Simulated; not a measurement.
# WS2 monolayer (1T): modes against biaxial strain in the plane of the sheet

Wanted: the shifts of the zone-centre modes of WS2 monolayer (1T) with strain.

Method: DFT PBEsol, scalar-relativistic, plane waves, PAW; PAW set soft_1.

Report form: the programs' logs are mostly left out.

### 1. Starting point

The cell holds 3 atoms: 1 W and 2 S. Its edges and angles: a = 3.170 Å, b = 3.170 Å, c = 29.504 Å, α = 90.0°, β = 90.0°, γ = 120.0°. Vacuum lies along c. The height across the vacuum is the one that the program set for its solve, not the one typed.

### 2. A rough relaxation first

A rough relaxation comes first, because large forces or stress need no tight tolerances yet. The program lengthens the typed cell of 20.0 Å along the normal to 29.5 Å, as its cut-off of the electrostatics needs, and moves no atom.

File input.yaml:

```yaml
crystal:
  lattice:
    - [3.17, 0.0, 0.0]
    - [-1.585, 2.7453, 0.0]
    - [0.0, 0.0, 20.0]
  atoms:
    - { symbol: W, position: [0.0, 0.0, 0.5] }
    - { symbol: S, position: [0.333333, 0.666667, 0.5713] }
    - { symbol: S, position: [0.666667, 0.333333, 0.4287] }
  periodic: [true, true, false]
kpoints:
  mp_grid: { grid: [9, 9, 1] }
hamiltonian:
  xc: pbesol
  pseudopotentials: { kind: paw, paw: { folder: soft_1 }, xc_functional: pbe }
scf:
  occupations: { method: gaussian, width: 0.1 }
output:
  forces: true
  stress: true
  eigenvalues: true
relax:
  adjacent_minimum: "off"
  f_tol: 0.05
  max_steps: 80
  cell: { stress_2d_tol: 0.02 }
```

Started as:

```
dft run input.yaml --threads 4 --pin off --max-ram 16384MiB --backend cpu --events-out ev --progress --plain --runs-dir out
```

Run time: 6.9 s. Hardware: 4 threads of Arm Neoverse V1, shared host; peak memory 0.53 GiB; 25 s of CPU time.

Relaxation path:

| step | energy less that of the first step (eV) | largest force component (eV/Å) | volume (Å³) |
| --- | --- | --- | --- |
| 1 | 0.0000 | 2.8510 | 256.76 |
| 2 | -0.4032 | 0.4223 | 254.18 |
| 3 | -0.4143 | 0.0569 | 253.66 |
| 4 | -0.4146 | 0.0021 | 252.97 |
| 5* | -0.4144 | 0.0022 | 252.97 |

Relaxation steps marked * repeat the geometry before them on a plane-wave basis chosen anew for their cell, so energy and pressure can jump there.

The run keeps the 12 symmetry operations that it works with, so distortions that break them were not tested.

| cell as run | before | after | change |
| --- | --- | --- | --- |
| a (Å) | 3.170 | 3.147 | -0.7 % |
| b (Å) | 3.170 | 3.147 | -0.7 % |

The atoms that moved most (Å, along periodic axes as changes of fractional coordinates times the final cell, across vacuum about the mean position):

| atom | dx | dy | dz | length |
| --- | --- | --- | --- | --- |
| S3 | 0.000 | 0.000 | -0.162 | 0.162 |
| S2 | 0.000 | 0.000 | 0.162 | 0.162 |

Final coordinates:

```xyz
3
Lattice="3.1465 0.0000 0.0000 -1.5733 2.7250 0.0000 0.0000 0.0000 29.5040" Properties=species:S:1:pos:R:3
W     0.0000    0.0000   10.0000
S     0.0000    1.8166   11.5884
S     1.5733    0.9083    8.4116
```

This step gave:

* gap on the k-mesh: 0 eV
* area per atom: 2.858 Å²

The relaxation ends with a largest force component of 0.0022 eV/Å.

### 3. Relaxation

The cell and atoms are relaxed, since residual forces and stress would shift the frequencies.

input.yaml, the sections that differ from step 2:

```yaml
crystal:
  lattice:
    - [3.1465204505, 0.0, 0.0]
    - [-1.5732602253, 2.7249666437, 0.0]
    - [0.0, 0.0, 29.504]
  atoms:
    - { symbol: W, position: [0.0, 0.0, 0.3389370933] }
    - { symbol: S, position: [0.3333333333, 0.6666666667, 0.3927749123] }
    - { symbol: S, position: [0.6666666667, 0.3333333333, 0.2850992742] }
  periodic: [true, true, false]
kpoints:
  mp_grid: { grid: [15, 15, 1] }
relax:
  adjacent_minimum: "off"
  f_tol: 0.005
  max_steps: 80
  cell: { stress_2d_tol: 0.02 }
# hamiltonian, scf, output: as in step 2
```

It took 9.7 s on 4 threads; peak memory 0.58 GiB; 37 s of CPU time.

Little changed from the start: no atom moved by 0.005 Å and no cell edge by 0.1 %.

Numbers from this step:

| Property | Result |
| --- | --- |
| area per atom | 2.857 Å² |

### 4. Tight relaxation

Phonons need small forces and stress, so the relaxation is finished with tight tolerances on 15×15×1 k points.

File input.yaml:

```yaml
crystal:
  lattice:
    - [3.1458908986, 0.0, 0.0]
    - [-1.5729454493, 2.7244214357, 0.0]
    - [0.0, 0.0, 29.504]
  atoms:
    - { symbol: W, position: [0.0, 0.0, 0.3389370933] }
    - { symbol: S, position: [0.3333333333, 0.6666666667, 0.3928278806] }
    - { symbol: S, position: [0.6666666667, 0.3333333333, 0.2850463059] }
  periodic: [true, true, false]
kpoints:
  mp_grid: { grid: [15, 15, 1] }
hamiltonian:
  xc: pbesol
  pseudopotentials: { kind: paw, paw: { folder: soft_1 }, xc_functional: pbe }
scf:
  occupations: { method: methfessel_paxton, width: 0.2 }
output:
  forces: true
  stress: true
  eigenvalues: true
  write_density: true
  write_potential: true
  elf: true
  volumetric_format: npy
relax:
  adjacent_minimum: "off"
  f_tol: 0.001
  max_steps: 60
  cell: { stress_2d_tol: 0.002 }
```

Run time: 11 s. Hardware: 4 threads; peak memory 0.59 GiB; 42 s of CPU time.

Little changed from the start: no atom moved by 0.005 Å and no cell edge by 0.1 %.

This step gave:

| Property | Result |
| --- | --- |
| area per atom | 2.854 Å² |

Valence density in the ac plane at fractional y = 0.000, with atoms of W within 0.2 Å of it. It is the smooth field of the valence electrons, not physical close to the nuclei.

Ten steps, logarithmic in the rise over the least value, from '_' (0.0 e/Å³) to '@' (4.3 e/Å³), each cell a mean:
```
________________________________
________________________________
________________________________
________________________________
________________________________
________________________________
________________________________
________________________________
________________________________
________________________________
________________________________
________________________________
________________________________
____......::::::::::::::......__
----========++++++++++========--
@@@@@@%%##++==========++##%%@@@@
%%%%##**++++++++++++++++++**##%%
::::::----==============----::::
________________________________
________________________________
________________________________
________________________________
________________________________
________________________________
```
Columns run along a (3.1 Å), rows up along c (29.5 Å). Atoms in or near the plane, at fractional coordinates: W at (0.00, 0.34).

ELF in the ac plane at fractional y = 0.000, with atoms of W within 0.2 Å of it. It is the smooth field of the valence electrons, not physical close to the nuclei.

Values, 24 rows by 16 columns, each cell a mean:
```
0.00 0.00 0.00 0.00 0.00 0.00 0.00 0.00 0.00 0.00 0.00 0.00 0.00 0.00 0.00 0.00
0.00 0.00 0.00 0.00 0.00 0.00 0.00 0.00 0.00 0.00 0.00 0.00 0.00 0.00 0.00 0.00
0.00 0.00 0.00 0.00 0.00 0.00 0.00 0.00 0.00 0.00 0.00 0.00 0.00 0.00 0.00 0.00
0.00 0.00 0.00 0.00 0.00 0.00 0.00 0.00 0.00 0.00 0.00 0.00 0.00 0.00 0.00 0.00
0.00 0.00 0.00 0.00 0.00 0.00 0.00 0.00 0.00 0.00 0.00 0.00 0.00 0.00 0.00 0.00
0.00 0.00 0.00 0.00 0.00 0.00 0.00 0.00 0.00 0.00 0.00 0.00 0.00 0.00 0.00 0.00
0.00 0.00 0.00 0.00 0.00 0.00 0.00 0.00 0.00 0.00 0.00 0.00 0.00 0.00 0.00 0.00
0.00 0.00 0.00 0.00 0.00 0.00 0.00 0.00 0.00 0.00 0.00 0.00 0.00 0.00 0.00 0.00
0.00 0.00 0.00 0.00 0.00 0.00 0.00 0.00 0.00 0.00 0.00 0.00 0.00 0.00 0.00 0.00
0.00 0.00 0.00 0.00 0.00 0.00 0.00 0.00 0.00 0.00 0.00 0.00 0.00 0.00 0.00 0.00
0.00 0.00 0.00 0.00 0.00 0.00 0.00 0.00 0.00 0.00 0.00 0.00 0.00 0.00 0.00 0.00
0.00 0.00 0.00 0.00 0.00 0.00 0.00 0.00 0.00 0.00 0.00 0.00 0.00 0.00 0.00 0.00
0.00 0.00 0.00 0.00 0.01 0.01 0.03 0.04 0.04 0.04 0.03 0.01 0.01 0.00 0.00 0.00
0.01 0.02 0.03 0.08 0.18 0.32 0.45 0.53 0.55 0.53 0.45 0.32 0.18 0.08 0.03 0.02
0.16 0.17 0.21 0.33 0.50 0.65 0.73 0.76 0.77 0.76 0.73 0.65 0.50 0.33 0.21 0.17
0.37 0.45 0.57 0.55 0.40 0.26 0.30 0.39 0.44 0.39 0.30 0.26 0.40 0.55 0.57 0.45
0.40 0.41 0.41 0.39 0.38 0.43 0.52 0.59 0.61 0.59 0.52 0.43 0.38 0.39 0.41 0.41
0.08 0.09 0.13 0.24 0.42 0.59 0.70 0.75 0.77 0.76 0.71 0.59 0.42 0.24 0.13 0.09
0.00 0.00 0.01 0.02 0.05 0.12 0.19 0.25 0.27 0.25 0.19 0.12 0.05 0.02 0.01 0.00
0.00 0.00 0.00 0.00 0.00 0.00 0.00 0.01 0.01 0.01 0.00 0.00 0.00 0.00 0.00 0.00
0.00 0.00 0.00 0.00 0.00 0.00 0.00 0.00 0.00 0.00 0.00 0.00 0.00 0.00 0.00 0.00
0.00 0.00 0.00 0.00 0.00 0.00 0.00 0.00 0.00 0.00 0.00 0.00 0.00 0.00 0.00 0.00
0.00 0.00 0.00 0.00 0.00 0.00 0.00 0.00 0.00 0.00 0.00 0.00 0.00 0.00 0.00 0.00
0.00 0.00 0.00 0.00 0.00 0.00 0.00 0.00 0.00 0.00 0.00 0.00 0.00 0.00 0.00 0.00
```
Columns run along a (3.1 Å), rows up along c (29.5 Å). Atoms in or near the plane, at fractional coordinates: W at (0.00, 0.34).

Electrostatic potential energy in the ac plane at fractional y = 0.000, with atoms of W within 0.2 Å of it. With pseudopotentials it is smooth inside the atoms' cores, unlike the true potential.

Values in eV, 24 rows by 16 columns, each cell a mean:
```
  0   0   0   0   0   0   0   0   0   0   0   0   0   0   0   0
  0   0   0   0   0   0   0   0   0   0   0   0   0   0   0   0
  0   0   0   0   0   0   0   0   0   0   0   0   0   0   0   0
  0   0   0   0   0   0   0   0   0   0   0   0   0   0   0   0
  0   0   0   0   0   0   0   0   0   0   0   0   0   0   0   0
  0   0   0   0   0   0   0   0   0   0   0   0   0   0   0   0
  0   0   0   0   0   0   0   0   0   0   0   0   0   0   0   0
  0   0   0   0   0   0   0   0   0   0   0   0   0   0   0   0
  0   0   0   0   0   0   0   0   0   0   0   0   0   0   0   0
  0   0   0   0   0   0   0   0   0   0   0   0   0   0   0   0
  0   0   0   0   0   0   0   0   0   0   0   0   0   0   0   0
  0   0   0   0   0   0   0   0   0   0   0   0   0   0   0   0
  0   0   0   0   0   0   0   0   0   0   0   0   0   0   0   0
  0  -1  -1  -1  -1  -1  -2  -2  -2  -2  -2  -1  -1  -1  -1  -1
 -6  -6  -5  -5  -6  -7  -9 -11 -12 -11  -9  -7  -6  -5  -5  -6
-23 -23 -23 -23 -21 -17 -10  -7  -6  -7 -10 -17 -21 -23 -23 -23
-18 -17 -17 -16 -14 -11  -9  -8  -8  -8  -9 -11 -14 -16 -17 -17
 -2  -2  -2  -2  -3  -5  -6  -8  -9  -8  -6  -5  -3  -2  -2  -2
  0   0   0   0   0   0   0   0   0   0   0   0   0   0   0   0
  0   0   0   0   0   0   0   0   0   0   0   0   0   0   0   0
  0   0   0   0   0   0   0   0   0   0   0   0   0   0   0   0
  0   0   0   0   0   0   0   0   0   0   0   0   0   0   0   0
  0   0   0   0   0   0   0   0   0   0   0   0   0   0   0   0
  0   0   0   0   0   0   0   0   0   0   0   0   0   0   0   0
```
Columns run along a (3.1 Å; values clipped at the 3rd and 97th percentile), rows up along c (29.5 Å). Atoms in or near the plane, at fractional coordinates: W at (0.00, 0.34).

The largest force component left is 0.071 meV/Å, within the tolerances set.

### 5. Zone-centre response at rest

The force constants come from the linear response of the density to a displacement.

The modes at rest are the reference of the series.

input.yaml, the sections that differ from step 4:

```yaml
crystal:
  lattice:
    - [3.144341319, 0.0, 0.0]
    - [-1.5721706595, 2.7230794605, 0.0]
    - [0.0, 0.0, 29.504]
  atoms:
    - { symbol: W, position: [0.0, 0.0, 0.3389370933] }
    - { symbol: S, position: [0.3333333333, 0.6666666667, 0.3928648572] }
    - { symbol: S, position: [0.6666666667, 0.3333333333, 0.2850093294] }
  periodic: [true, true, false]
output:
  eigenvalues: true
phonons:
  method: dfpt
# kpoints, hamiltonian, scf: as in step 4
# relax: removed
```

Wall time 62 s (4 threads); peak memory 1.2 GiB; 3.9 min of CPU time.

Numbers from this step:

```
sum-rule residual before enforcement                    : 1.75e-5 eV/Å²
point group                                             : -3m
highest optical mode at the zone centre (no LO-TO term) : 386.5 cm⁻¹
lowest optical zone-centre mode                         : 219.0 cm⁻¹
```

Patterns of degenerate modes are one choice out of their space. The modes at Γ (shares of kinetic energy by element, %):

| mode | frequency (cm⁻¹) | symmetry | W % | S % |
| --- | --- | --- | --- | --- |
| 1 | 0.0 | acoustic | 74 | 26 |
| 2 | 0.0 | acoustic | 74 | 26 |
| 3 | 0.0 | acoustic | 74 | 26 |
| 4 | 219.0 | Eu | 26 | 74 |
| 5 | 219.0 | Eu | 26 | 74 |
| 6 | 272.9 | Eg | 0 | 100 |
| 7 | 272.9 | Eg | 0 | 100 |
| 8 | 368.4 | A1g | 0 | 100 |
| 9 | 386.5 | A2u | 26 | 74 |

Displacements in mode 5 (219.0 cm⁻¹), the largest set to 1:
```
W1   0.01 -0.35  0.00
S2  -0.04  1.00  0.00
S3  -0.04  1.00  0.00
```

Displacements in mode 9 (386.5 cm⁻¹), the largest set to 1:
```
W1   0.00  0.00 -0.35
S2   0.00  0.00  1.00
S3   0.00  0.00  1.00
```

Before it was imposed, the acoustic sum rule was missed by 1.7e-5 eV/Å². Small misses are needed for a sound result but don't prove that mesh and cutoff are converged. The lowest optical mode is real, 219 cm⁻¹.

### 6. Relaxation of a member: biaxial strain of +5 % in the plane of the sheet

The cell takes a biaxial strain of +5 % in the plane of the sheet. The cell is held, and the atoms relax in it.

input.yaml, the sections that differ from step 5:

```yaml
crystal:
  lattice:
    - [3.301558385, 0.0, 0.0]
    - [-1.6507791925, 2.8592334335, 0.0]
    - [0.0, 0.0, 29.504]
  atoms:
    - { symbol: W, position: [0.0, 0.0, 0.3389370933] }
    - { symbol: S, position: [0.3333333333, 0.6666666667, 0.390469916] }
    - { symbol: S, position: [0.6666666667, 0.3333333333, 0.2874042706] }
  periodic: [true, true, false]
output:
  forces: true
  stress: true
  eigenvalues: true
relax:
  adjacent_minimum: "off"
  f_tol: 0.001
  max_steps: 60
# kpoints, hamiltonian, scf: as in step 5
# phonons: removed
```

The job ended after 11 s (4 threads; peak memory 0.59 GiB; 40 s of CPU time).

Step by step:

| step | energy less that of the first step (eV) | largest force component (eV/Å) |
| --- | --- | --- |
| 1 | 0.0000 | 0.2575 |
| 2 | -0.0035 | 0.1188 |
| 3 | -0.0044 | 0.0014 |
| 4 | -0.0044 | 0.0014 |
| 5 | -0.0044 | 0.0000 |

Forces are held to the 12 operations that the run works with; a distortion that breaks them can't arise in this run.

The atoms that moved most (Å):

| atom | dx | dy | dz | length |
| --- | --- | --- | --- | --- |
| S2 | 0.000 | 0.000 | -0.017 | 0.017 |
| S3 | 0.000 | 0.000 | 0.017 | 0.017 |

The relaxed structure:

```xyz
3
Lattice="3.3016 0.0000 0.0000 -1.6508 2.8592 0.0000 0.0000 0.0000 29.5040" Properties=species:S:1:pos:R:3
W     0.0000    0.0000   10.0000
S     0.0000    1.9062   11.5036
S     1.6508    0.9531    8.4964
```

Numbers from this step:

* area per atom: 3.147 Å²

The largest force component left is 0.0036 meV/Å.

### 7. Modes of this member: biaxial strain of +5 % in the plane of the sheet

The zone-centre modes follow for biaxial strain of +5 % in the plane of the sheet.

input.yaml, the sections that differ from step 6:

```yaml
crystal:
  lattice:
    - [3.301558385, 0.0, 0.0]
    - [-1.6507791925, 2.8592334335, 0.0]
    - [0.0, 0.0, 29.504]
  atoms:
    - { symbol: W, position: [0.0, 0.0, 0.3389370933] }
    - { symbol: S, position: [0.3333333333, 0.6666666667, 0.3898985304] }
    - { symbol: S, position: [0.6666666667, 0.3333333333, 0.2879756562] }
  periodic: [true, true, false]
output:
  eigenvalues: true
phonons:
  method: dfpt
# kpoints, hamiltonian, scf: as in step 6
# relax: removed
```

Run time: 66 s. Hardware: 4 threads; peak memory 1.3 GiB.

Numbers from this step:

```
sum-rule residual before enforcement                    : 3.50e-5 eV/Å²
highest optical mode at the zone centre (no LO-TO term) : 362.1 cm⁻¹
lowest optical zone-centre mode                         : 216.0 cm⁻¹
```

Patterns of degenerate modes are one choice out of their space. Modes at Γ, with each element's share of the kinetic energy:

| mode | frequency (cm⁻¹) | symmetry | W % | S % |
| --- | --- | --- | --- | --- |
| 1 | 0.0 | acoustic | 74 | 26 |
| 2 | 0.0 | acoustic | 74 | 26 |
| 3 | 0.0 | acoustic | 74 | 26 |
| 4 | 216.0 | Eu | 26 | 74 |
| 5 | 216.0 | Eu | 26 | 74 |
| 6 | 272.5 | Eg | 0 | 100 |
| 7 | 272.5 | Eg | 0 | 100 |
| 8 | 361.5 | A2u | 26 | 74 |
| 9 | 362.1 | A1g | 0 | 100 |

The lowest optical mode is real, 216 cm⁻¹, and the highest lies at 362.1 cm⁻¹.

For the highest optical mode at the zone centre (no LO-TO term), step 5 gave 386 cm⁻¹; this run, with strain 5 %, gives 362 cm⁻¹ (-6 %).

[end of part 1 of 2]

[Logs are printed without paths, hosts, clocks, repeated set-up lines and the standing remarks that a program may print on its own settings, such as how far it seeks lower states.]

[Hosts, paths, dates, database ids (printed as entryN), source tags and the programs' standing remarks are cut or masked in the printed files.]
